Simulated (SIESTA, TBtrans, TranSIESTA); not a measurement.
# Green-function transport: Cu chain with one bond drawn out by 0.9 Å, part 4 of 4

How does Cu chain with one bond drawn out by 0.9 Å carry current as the voltage rises? The current runs along the third cell vector; the first and last atoms are layers of the leads.

SIESTA 5.4.2, TranSIESTA 5.4.2 and TBtrans 5.4.2; LDA, numerical atomic orbitals (SZP), PseudoDojo norm-conserving files converted to PSML; Green functions with half-infinite leads (the session's first sound run).

So far, transmission at the Fermi level: step 4 (T(E) at 0 V) 0.744; step 6 (bias 0.2 V) 0.786; step 8 (bias 0.4 V) 0.776; step 10 (bias 0.6 V) 0.754.

**11. The open system under bias, bias 0.8 V**

This step: LDA, numerical atomic orbitals (SZP), PseudoDojo norm-conserving files converted to PSML; open system by non-equilibrium Green functions (TranSIESTA 5.4.2).

The bias moves on to 0.8 V from the last converged density.

Input file DEV.fdf:

```
SystemLabel DEV
NumberOfAtoms 12
NumberOfSpecies 1
%block ChemicalSpeciesLabel
  1 29 Cu
%endblock ChemicalSpeciesLabel
LatticeConstant 1.0 Ang
%block LatticeVectors
  9.000000 0.000000 0.000000
  0.000000 9.000000 0.000000
  0.000000 0.000000 28.500000
%endblock LatticeVectors
AtomicCoordinatesFormat Ang
%block AtomicCoordinatesAndAtomicSpecies
  4.500000 4.500000 1.150000 1
  4.500000 4.500000 3.450000 1
  4.500000 4.500000 5.750000 1
  4.500000 4.500000 8.050000 1
  4.500000 4.500000 10.350000 1
  4.500000 4.500000 12.650000 1
  4.500000 4.500000 15.850000 1
  4.500000 4.500000 18.150000 1
  4.500000 4.500000 20.450000 1
  4.500000 4.500000 22.750000 1
  4.500000 4.500000 25.050000 1
  4.500000 4.500000 27.350000 1
%endblock AtomicCoordinatesAndAtomicSpecies
XC.Functional LDA
XC.Authors PW92
PAO.BasisSize SZP
PAO.EnergyShift 0.01 Ry
PAO.SplitNorm 0.15
Mesh.Cutoff 300 Ry
ElectronicTemperature 300 K
Spin non-polarized
MaxSCFIterations 120
SCF.MustConverge true
SCF.DM.Tolerance 0.002
SCF.H.Tolerance 0.03 eV
TS.SCF.DM.Tolerance 0.0001
TS.SCF.H.Tolerance 3.675e-04 Ry
SCF.Mixer.Method Pulay
SCF.Mixer.Weight 0.1
SCF.Mixer.History 4
WriteMullikenPop 1
%block kgrid.MonkhorstPack
  1 0 0 0.0
  0 1 0 0.0
  0 0 6 0.0
%endblock kgrid.MonkhorstPack
%block TS.Elecs
  Left
  Right
%endblock TS.Elecs
%block TS.Elec.Left
  HS ELEC.TSHS
  DM-init bulk
  chemical-potential Left
  semi-inf-direction -A3
  electrode-position 1
  bulk true
  Eta 0.0001 eV
  Out-of-core true
  tbt.Out-of-core false
%endblock TS.Elec.Left
%block TS.Elec.Right
  HS ELEC.TSHS
  DM-init bulk
  chemical-potential Right
  semi-inf-direction +A3
  electrode-position end -1
  bulk true
  Eta 0.0001 eV
  Out-of-core true
  tbt.Out-of-core false
%endblock TS.Elec.Right
%block TS.ChemPots
  Left
  Right
%endblock TS.ChemPots
%block TS.ChemPot.Left
  mu V/2
  contour.eq
    begin
      C-Left
      T-Left
    end
%endblock TS.ChemPot.Left
%block TS.Contour.C-Left
  part circle
  from -130.0 eV + V/2 to -10 kT + V/2
  points 40
  method g-legendre
%endblock TS.Contour.C-Left
%block TS.Contour.T-Left
  part tail
  from prev to inf
  points 10
  method g-fermi
%endblock TS.Contour.T-Left
%block TS.ChemPot.Right
  mu -V/2
  contour.eq
    begin
      C-Right
      T-Right
    end
%endblock TS.ChemPot.Right
%block TS.Contour.C-Right
  part circle
  from -130.0 eV - V/2 to -10 kT - V/2
  points 40
  method g-legendre
%endblock TS.Contour.C-Right
%block TS.Contour.T-Right
  part tail
  from prev to inf
  points 10
  method g-fermi
%endblock TS.Contour.T-Right
TS.Elecs.Neglect.Principal true
TS.Contours.Eq.Pole 2.5 eV
%block TS.Contours.nEq
  neq
%endblock TS.Contours.nEq
%block TS.Contour.nEq.neq
  part line
  from -|V|/2 - 5 kT to |V|/2 + 5 kT
  delta 0.02 eV
  method mid-rule
%endblock TS.Contour.nEq.neq
SaveElectrostaticPotential true
DM.UseSaveDM true
SolutionMethod transiesta
TS.Voltage 0.8 eV
TS.SCF.dQ.Converge false
TS.Contours.nEq.Eta 0.005 eV
```

Started as:

```console
$ OMP_NUM_THREADS=1 mpirun -n 2 siesta DEV.fdf > main.scf0.8.out
```

Log:

```text
[...]
initatomlists: Number of atoms, orbitals, and projectors:     12   156   216
siesta: k-grid: Number of k-points = 4
ts: Voltage                                         =    0.8000 Volts
Attempting to read DM, EDM from TSDE file... Succeeded...
InitMesh: MESH = 96 x 96 x 300 = 2764800
[...]
iscf     Eharris(eV)        E_KS(eV)     FreeEng(eV)     dDmax    Ef(eV) dHmax(eV)
[...]
ts-scf:   14   -73512.560372   -73512.563812   -73512.563812  0.000212 -3.362604  0.006994
ts-q:    75.533    75.623     0.400    75.623     0.398 -0.456E-01
[...]
ts-q:    75.533    75.623     0.400    75.623     0.398 -0.456E-01
ts-scf:   17   -73512.565179   -73512.564631   -73512.564631  0.000074 -3.362604  0.003221
[...]
SCF Convergence by DM+H criterion
max |DM_out - DM_in|         :     0.0000744705
max |H_out - H_in|      (eV) :     0.0032208936
     Q(TS) - Q(dev)          :    -0.0456304542
SCF cycle converged after 17 iterations
Total charge                  [Q]  :    227.95437
Excess charge                [dQ]  : -4.56305E-02
siesta:         Total =  -61796.537093
siesta:         Fermi =      -3.362604
dhscf: Vacuum level (max, mean) =    0.430413   -0.078297 eV
Job completed
```

Run time: 14 s. Hardware: 2 MPI ranks of Arm Neoverse V1, shared host; peak memory 0.65 GiB.

Electrostatic, mean over the points within 1.5 Å of the atoms' projections. Table of potential energy less that at 0 V, bias 0.8 V by z:

z (Å), potential energy less that at 0 V, bias 0.8 V (eV) and a bar from the least value:
```
        0      0.400 ##############################
        1      0.382 #############################
        2      0.363 #############################
        3      0.345 ############################
        4      0.326 ###########################
        5      0.309 ###########################
        6      0.293 ##########################
        7      0.281 #########################
        8      0.278 #########################
        9      0.355 ############################
       10      0.195 ######################
       11      0.100 ###################
       12      0.180 ######################
       13      0.227 #######################
       14      0.038 ################
       15     -0.158 #########
       16     -0.284 ####
       17     -0.157 #########
       18     -0.179 ########
       19     -0.305 ###
       20     -0.339 ##
       21     -0.312 ###
       22     -0.306 ###
       23     -0.313 ###
       24     -0.326 ###
       25     -0.342 ##
       26     -0.358 #
       27     -0.376 #
       28     -0.394
```

The open region is not held to a fixed charge; it ends 0.046 electron under neutrality, which can shift levels. Over a third of the bias falls in the electrode layers or within 2 Å of them; a longer scattering region was not tried.

**12. Transmission and current under bias, bias 0.8 V**

This step: LDA, numerical atomic orbitals (SZP), PseudoDojo norm-conserving files converted to PSML; open system by non-equilibrium Green functions (TBtrans 5.4.2).

Input file TBT.fdf:

```
TS.Voltage 0.8 eV
%block TBT.k
  1 0 0 0.0
  0 1 0 0.0
  0 0 1 0.0
%endblock TBT.k
%block TBT.Contour.line
  from -2.0125 eV to 2.0125 eV
  delta 0.025 eV
  method mid-rule
%endblock TBT.Contour.line
TBT.T.Bulk true
TBT.DOS.Gf true
TBT.T.Eig 3
TBT.Elecs.Eta 0.0001 eV
TBT.DOS.A true
TBT.Current.Orb true
%include DEV.fdf
```

Started as:

```console
$ OMP_NUM_THREADS=1 mpirun -n 2 tbtrans TBT.fdf > main.tbt0.8.out
```

Log:

```text
[set-up: chosen lines alone; mixer, timer, moment and ruler lines and repeats of a warning are left out throughout]
                           *  WELCOME TO TBtrans  *
reinit: Reading from file TBT.fdf
reinit: System Label: DEV
tbt: Number of transport k-points = 1
tbt: Electronic temperature (reference)             =  300.0000 K
tbt: Voltage                                        =    0.8000 Volts
tbt:           >> Electrodes <<
tbt: >> Left
tbt:   Chemical shift                               =    0.400000 eV
tbt:   Electronic temperature                       =  300.000000 K
[...]
tbt:   Chemical shift                               =   -0.400000 eV
tbt:   Electronic temperature                       =  300.000000 K
tbt:   Electrode self-energy imaginary Eta          =  0.1000E-03 eV
ts:              >> TBtrans contour <<
 Left principal cell is perfect!
 Right principal cell is perfect!
Region (4): [A]-device
  [ 5 -- 8 ]
  [ 1 -- 4 ]
  [ 5 -- 6 ]
  [ 9 -- 12 ]
  [ 7 -- 8 ]
Region (3): [TRI] device region
tbt: [memory] sum of electrode and sparse: 397.133 kB
tbt: Estimated file size of DEV.TBT.nc: 1.246 MB
[...]
Currents (ensure entire Fermi function window):
Left -> Right, V [V] / I [A]: 0.800000     V / 0.234936E-04 A
Left -> Right, V [V] / P [W]: 0.800000     V / -.901321E-05 W
```

It took 2 s on 2 MPI ranks; peak memory 0.2 GiB.

One spin; bias 0.8 V. The transmission by energy, zero at the mean Fermi level:

| energy (eV) | transmission |
| --- | --- |
| -2.000 | 0.378 |
| -1.800 | 0.433 |
| -1.600 | 0.477 |
| -1.400 | 0.509 |
| -1.200 | 0.552 |
| -1.000 | 0.518 |
| -0.800 | 0.652 |
| -0.600 | 0.946 |
| -0.500 | 1.14 |
| -0.425 | 0.921 |
| -0.400 | 0.624 |
| -0.200 | 0.723 |
| 0.000 | 0.700 |
| 0.200 | 0.819 |
| 0.400 | 0.876 |
| 0.600 | 0.899 |
| 0.800 | 0.917 |
| 1.000 | 0.934 |
| 1.200 | 0.953 |
| 1.400 | 0.971 |
| 1.600 | 0.986 |
| 1.800 | 0.997 |
| 2.000 | 0.999 |

The current is 47.0 μA for both spins, so I/V is 0.758 G0. TBtrans prints one spin, half of that. By hand: Landauer's sum over the window from -0.4 to 0.4 eV: T at five even points is 0.624, 0.723, 0.700, 0.819, 0.876, Simpson's rule gives a mean of 0.755, and I ≈ 77.48 µS × 0.755 × 0.8 V = 46.8 μA, with sharp Fermi edges.

**13. The open system under bias, bias 1 V**

This step: LDA, numerical atomic orbitals (SZP), PseudoDojo norm-conserving files converted to PSML; open system by non-equilibrium Green functions (TranSIESTA 5.4.2).

The bias moves on to 1 V from the last converged density.

Edit DEV.fdf of step 11 so:

```diff
@@ -134,3 +134,3 @@
 SolutionMethod transiesta
-TS.Voltage 0.8 eV
+TS.Voltage 1.0 eV
 TS.SCF.dQ.Converge false
```

Started as:

```console
$ OMP_NUM_THREADS=1 mpirun -n 2 siesta DEV.fdf > main.scf1.out
```

Log:

```text
[...]
initatomlists: Number of atoms, orbitals, and projectors:     12   156   216
siesta: k-grid: Number of k-points = 4
ts: Voltage                                         =    1.0000 Volts
Attempting to read DM, EDM from TSDE file... Succeeded...
InitMesh: MESH = 96 x 96 x 300 = 2764800
[...]
iscf     Eharris(eV)        E_KS(eV)     FreeEng(eV)     dDmax    Ef(eV) dHmax(eV)
[...]
ts-scf:   18   -73512.417297   -73512.423748   -73512.423748  0.000420 -3.362604  0.007898
ts-q:    75.525    75.623     0.396    75.623     0.399 -0.583E-01
[...]
ts-q:    75.524    75.623     0.396    75.623     0.399 -0.586E-01
ts-scf:   21   -73512.428898   -73512.427945   -73512.427945  0.000056 -3.362604  0.001459
[...]
SCF Convergence by DM+H criterion
max |DM_out - DM_in|         :     0.0000555912
max |H_out - H_in|      (eV) :     0.0014590450
     Q(TS) - Q(dev)          :    -0.0586493157
SCF cycle converged after 21 iterations
Total charge                  [Q]  :    227.94135
Excess charge                [dQ]  : -5.86493E-02
siesta:         Total =  -61796.400407
siesta:         Fermi =      -3.362604
dhscf: Vacuum level (max, mean) =    0.530415   -0.108903 eV
Job completed
```

Wall time 16 s (2 MPI ranks); peak memory 0.65 GiB.

Electrostatic, mean over the points within 1.5 Å of the atoms' projections. Table of potential energy less that at 0 V, bias 1 V by z:

| z (Å) | potential energy less that at 0 V, bias 1 V (eV) |
| --- | --- |
| 0 | 0.500 |
| 1 | 0.475 |
| 2 | 0.449 |
| 3 | 0.421 |
| 4 | 0.394 |
| 5 | 0.366 |
| 6 | 0.340 |
| 7 | 0.321 |
| 8 | 0.323 |
| 9 | 0.432 |
| 10 | 0.0643 |
| 11 | -0.0479 |
| 12 | 0.0495 |
| 13 | 0.119 |
| 14 | -0.00263 |
| 15 | -0.239 |
| 16 | -0.398 |
| 17 | -0.242 |
| 18 | -0.289 |
| 19 | -0.396 |
| 20 | -0.432 |
| 21 | -0.405 |
| 22 | -0.391 |
| 23 | -0.396 |
| 24 | -0.410 |
| 25 | -0.427 |
| 26 | -0.447 |
| 27 | -0.468 |
| 28 | -0.491 |

The open region is not held to a fixed charge; it ends 0.059 electron under neutrality, which can shift levels. Over a third of the bias falls in the electrode layers or within 2 Å of them; a longer scattering region was not tried.

**14. Comparing the runs**

The series side by side:

| bias (V) | excess charge of the open region (e) |
| --- | --- |
| 0.2 | -0.0431 |
| 0.4 | -0.0429 |
| 0.6 | -0.0425 |
| 0.8 | -0.0456 |
| 1 | -0.0586 |

The runs together. The potential energy less that at 0 V by z:

| z (Å) | 0.2 (eV) | 0.4 (eV) | 0.6 (eV) | 0.8 (eV) | 1 (eV) |
| --- | --- | --- | --- | --- | --- |
| 0 | 0.1000 | 0.200 | 0.300 | 0.400 | 0.500 |
| 1 | 0.0952 | 0.191 | 0.287 | 0.382 | 0.475 |
| 2 | 0.0905 | 0.182 | 0.274 | 0.363 | 0.449 |
| 3 | 0.0857 | 0.172 | 0.261 | 0.345 | 0.421 |
| 4 | 0.0811 | 0.163 | 0.248 | 0.326 | 0.394 |
| 5 | 0.0766 | 0.155 | 0.236 | 0.309 | 0.366 |
| 6 | 0.0726 | 0.147 | 0.225 | 0.293 | 0.340 |
| 7 | 0.0696 | 0.141 | 0.218 | 0.281 | 0.321 |
| 8 | 0.0688 | 0.138 | 0.216 | 0.278 | 0.323 |
| 9 | 0.0893 | 0.183 | 0.275 | 0.355 | 0.432 |
| 10 | 0.0542 | 0.121 | 0.189 | 0.195 | 0.0643 |
| 11 | 0.0322 | 0.0706 | 0.109 | 0.100 | -0.0479 |
| 12 | 0.0544 | 0.110 | 0.160 | 0.180 | 0.0495 |
| 13 | 0.0577 | 0.121 | 0.186 | 0.227 | 0.119 |
| 14 | 0.00933 | 0.0194 | 0.0302 | 0.0378 | -0.00263 |
| 15 | -0.0330 | -0.0730 | -0.115 | -0.158 | -0.239 |
| 16 | -0.0594 | -0.128 | -0.204 | -0.284 | -0.398 |
| 17 | -0.0303 | -0.0658 | -0.108 | -0.157 | -0.242 |
| 18 | -0.0179 | -0.0622 | -0.118 | -0.179 | -0.289 |
| 19 | -0.0744 | -0.151 | -0.229 | -0.305 | -0.396 |
| 20 | -0.0868 | -0.169 | -0.254 | -0.339 | -0.432 |
| 21 | -0.0748 | -0.151 | -0.230 | -0.312 | -0.405 |
| 22 | -0.0742 | -0.149 | -0.227 | -0.306 | -0.391 |
| 23 | -0.0766 | -0.154 | -0.234 | -0.313 | -0.396 |
| 24 | -0.0803 | -0.161 | -0.244 | -0.326 | -0.410 |
| 25 | -0.0845 | -0.170 | -0.256 | -0.342 | -0.427 |
| 26 | -0.0890 | -0.179 | -0.269 | -0.358 | -0.447 |
| 27 | -0.0936 | -0.188 | -0.282 | -0.376 | -0.468 |
| 28 | -0.0983 | -0.197 | -0.295 | -0.394 | -0.491 |

**15. Transmission and current under bias, bias 1 V**

This step: LDA, numerical atomic orbitals (SZP), PseudoDojo norm-conserving files converted to PSML; open system by non-equilibrium Green functions (TBtrans 5.4.2).

Edit TBT.fdf of step 12 so:

```diff
@@ -1,2 +1,2 @@
-TS.Voltage 0.8 eV
+TS.Voltage 1.0 eV
 %block TBT.k
```

Started as:

```console
$ OMP_NUM_THREADS=1 mpirun -n 2 tbtrans TBT.fdf > main.tbt1.out
```

Log:

```text
[set-up: chosen lines alone; mixer, timer, moment and ruler lines and repeats of a warning are left out throughout]
                           *  WELCOME TO TBtrans  *
reinit: Reading from file TBT.fdf
reinit: System Label: DEV
tbt: Number of transport k-points = 1
tbt: Electronic temperature (reference)             =  300.0000 K
tbt: Voltage                                        =    1.0000 Volts
tbt:           >> Electrodes <<
tbt: >> Left
tbt:   Chemical shift                               =    0.500000 eV
tbt:   Electronic temperature                       =  300.000000 K
[...]
tbt:   Chemical shift                               =   -0.500000 eV
tbt:   Electronic temperature                       =  300.000000 K
tbt:   Electrode self-energy imaginary Eta          =  0.1000E-03 eV
ts:              >> TBtrans contour <<
 Left principal cell is perfect!
 Right principal cell is perfect!
Region (4): [A]-device
  [ 5 -- 8 ]
  [ 1 -- 4 ]
  [ 5 -- 6 ]
  [ 9 -- 12 ]
  [ 7 -- 8 ]
Region (3): [TRI] device region
tbt: [memory] sum of electrode and sparse: 397.133 kB
tbt: Estimated file size of DEV.TBT.nc: 1.246 MB
[...]
Currents (ensure entire Fermi function window):
Left -> Right, V [V] / I [A]:  1.00000     V / 0.265990E-04 A
Left -> Right, V [V] / P [W]:  1.00000     V / -.111581E-04 W
```

Run time: 2 s. Hardware: 2 MPI ranks; peak memory 0.2 GiB.

One spin; bias 1 V. Table of transmission by energy, zero at the mean Fermi level:

energy (eV), transmission and a bar from the least value:
```
   -2.000       0.38 ##
   -1.800       0.43 ####
   -1.600       0.47 ######
   -1.400       0.51 #######
   -1.200       0.51 #######
   -1.000       0.58 ##########
   -0.800       0.82 ##################
   -0.600       1.15 ##############################
   -0.400       0.32 
   -0.200       0.58 #########
    0.000       0.79 #################
    0.200       0.85 ###################
    0.400       0.88 ####################
    0.600       0.91 #####################
    0.800       0.92 ######################
    1.000       0.94 ######################
    1.200       0.96 #######################
    1.400       0.98 ########################
    1.600       0.99 ########################
    1.800       1.00 ########################
    2.000       0.99 ########################
```

The current is 53.2 μA for both spins, so I/V is 0.687 G0. TBtrans prints one spin, half of that.

**16. Comparing the runs**

Results by setting:

| bias (V) | current (A, both spins) |
| --- | --- |
| 0.2 | 1.28e-5 |
| 0.4 | 2.47e-5 |
| 0.6 | 3.64e-5 |
| 0.8 | 4.70e-5 |
| 1 | 5.32e-5 |

The runs together. The transmission by energy, zero at the mean Fermi level:

| energy (eV) | 0.2 | 0.4 | 0.6 | 0.8 | 1 |
| --- | --- | --- | --- | --- | --- |
| -2.000 | 0.392 | 0.387 | 0.381 | 0.378 | 0.384 |
| -1.900 | 0.427 | 0.420 | 0.412 | 0.407 | 0.410 |
| -1.800 | 0.459 | 0.451 | 0.441 | 0.433 | 0.433 |
| -1.700 | 0.487 | 0.478 | 0.467 | 0.457 | 0.455 |
| -1.600 | 0.512 | 0.502 | 0.490 | 0.477 | 0.475 |
| -1.500 | 0.540 | 0.523 | 0.509 | 0.495 | 0.492 |
| -1.400 | 0.566 | 0.562 | 0.525 | 0.509 | 0.506 |
| -1.300 | 0.580 | 0.574 | 0.594 | 0.521 | 0.524 |
| -1.200 | 0.587 | 0.576 | 0.562 | 0.552 | 0.510 |
| -1.100 | 0.591 | 0.579 | 0.566 | 0.512 | 0.532 |
| -1.000 | 0.597 | 0.590 | 0.538 | 0.518 | 0.583 |
| -0.900 | 0.614 | 0.570 | 0.557 | 0.555 | 0.680 |
| -0.800 | 0.613 | 0.608 | 0.612 | 0.652 | 0.818 |
| -0.700 | 0.705 | 0.690 | 0.725 | 0.794 | 0.989 |
| -0.600 | 0.865 | 0.984 | 0.880 | 0.946 | 1.15 |
| -0.500 | 0.998 | 1.04 | 1.17 | 1.14 | 0.219 |
| -0.425 | 1.09 | 1.12 | 1.20 | 0.921 | 0.315 |
| -0.400 | 1.12 | 1.16 | 1.26 | 0.624 | 0.318 |
| -0.375 | 1.16 | 1.20 | 1.35 | 0.680 | 0.308 |
| -0.325 | 1.23 | 1.31 | 1.28 | 0.718 | 0.250 |
| -0.300 | 1.28 | 1.39 | 0.698 | 0.724 | 0.407 |
| -0.275 | 1.33 | 1.51 | 0.725 | 0.727 | 0.508 |
| -0.225 | 1.47 | 1.49 | 0.746 | 0.725 | 0.558 |
| -0.200 | 1.57 | 0.697 | 0.750 | 0.723 | 0.579 |
| -0.175 | 1.72 | 0.725 | 0.753 | 0.719 | 0.608 |
| -0.125 | 1.75 | 0.751 | 0.754 | 0.708 | 0.672 |
| -0.100 | 0.736 | 0.758 | 0.754 | 0.703 | 0.702 |
| 0.000 | 0.786 | 0.776 | 0.754 | 0.700 | 0.786 |
| 0.100 | 0.796 | 0.796 | 0.779 | 0.757 | 0.828 |
| 0.200 | 0.834 | 0.828 | 0.821 | 0.819 | 0.851 |
| 0.300 | 0.856 | 0.855 | 0.853 | 0.854 | 0.867 |
| 0.400 | 0.871 | 0.872 | 0.872 | 0.876 | 0.879 |
| 0.500 | 0.883 | 0.885 | 0.886 | 0.889 | 0.900 |
| 0.600 | 0.894 | 0.895 | 0.896 | 0.899 | 0.909 |
| 0.700 | 0.904 | 0.905 | 0.906 | 0.908 | 0.917 |
| 0.800 | 0.914 | 0.915 | 0.915 | 0.917 | 0.924 |
| 0.900 | 0.924 | 0.924 | 0.925 | 0.925 | 0.933 |
| 1.000 | 0.933 | 0.934 | 0.934 | 0.934 | 0.942 |
| 1.100 | 0.943 | 0.944 | 0.944 | 0.944 | 0.951 |
| 1.200 | 0.953 | 0.953 | 0.953 | 0.953 | 0.961 |
| 1.300 | 0.962 | 0.962 | 0.962 | 0.962 | 0.970 |
| 1.400 | 0.971 | 0.971 | 0.971 | 0.971 | 0.978 |
| 1.500 | 0.979 | 0.979 | 0.979 | 0.979 | 0.986 |
| 1.600 | 0.986 | 0.986 | 0.986 | 0.986 | 0.993 |
| 1.700 | 0.992 | 0.992 | 0.992 | 0.993 | 0.997 |
| 1.800 | 0.997 | 0.997 | 0.997 | 0.997 | 1.000 |
| 1.900 | 1.000 | 0.999 | 0.999 | 0.999 | 0.999 |
| 2.000 | 1.000 | 1.000 | 0.999 | 0.999 | 0.994 |

**17. The I-V curve**

This step: LDA, numerical atomic orbitals (SZP), PseudoDojo norm-conserving files converted to PSML; open system by non-equilibrium Green functions (SIESTA post-processed).

The currents of all voltages are gathered, beside the estimate that a fixed zero-bias T(E) would give.

Current through one cell, both spins against bias:

| bias (V) | self-consistent (μA) | from the zero-bias transmission (μA) |
| --- | --- | --- |
| 0.000 | 0 | 0 |
| 0.200 | 12.8 | 18.9 |
| 0.400 | 24.7 | 37.9 |
| 0.600 | 36.4 | 55.1 |
| 0.800 | 47.0 | 71.2 |
| 1.000 | 53.2 | 86.2 |

**18. Results**

| Quantity | Value |
| --- | --- |
| conductance, first run | 1.13 G₀ |
| current at 1 V, first run | 53.2 μA |

The junction conducts 1.13 G0 at zero bias and carries 53.2 μA at 1 V. The junction passes 61 % of what the lead's channels allow (their thermal mean is 1.85). A band edge or a sharp feature lies within a few thermal energies of the Fermi level, so the conductance differs from T(E_F), and it and the thermopower move with small shifts of the levels. At 1 V the self-consistent current is 0.62 times what the zero-bias transmission gives. The geometry stands as built, unrelaxed; at zero bias the first case bears forces up to 0.50 eV/Å on atoms away from the electrode layers. A band edge of the lead lies within 0.04 eV of the Fermi level in the case first run, so small shifts move those values. The leads are evenly spaced chains of single atoms, an idealisation: real ones can dimerise or buckle, and some carry moments.

[Logs are printed without paths, hosts, clocks, repeated set-up lines and the standing remarks that a program may print on its own settings, such as how far it seeks lower states.]

[Hosts, paths, dates, database ids (printed as entryN), source tags and the programs' standing remarks are cut or masked in the printed files.]

[The hand estimate by Mott's formula is printed only where it lies within 25 % of the full integral.]
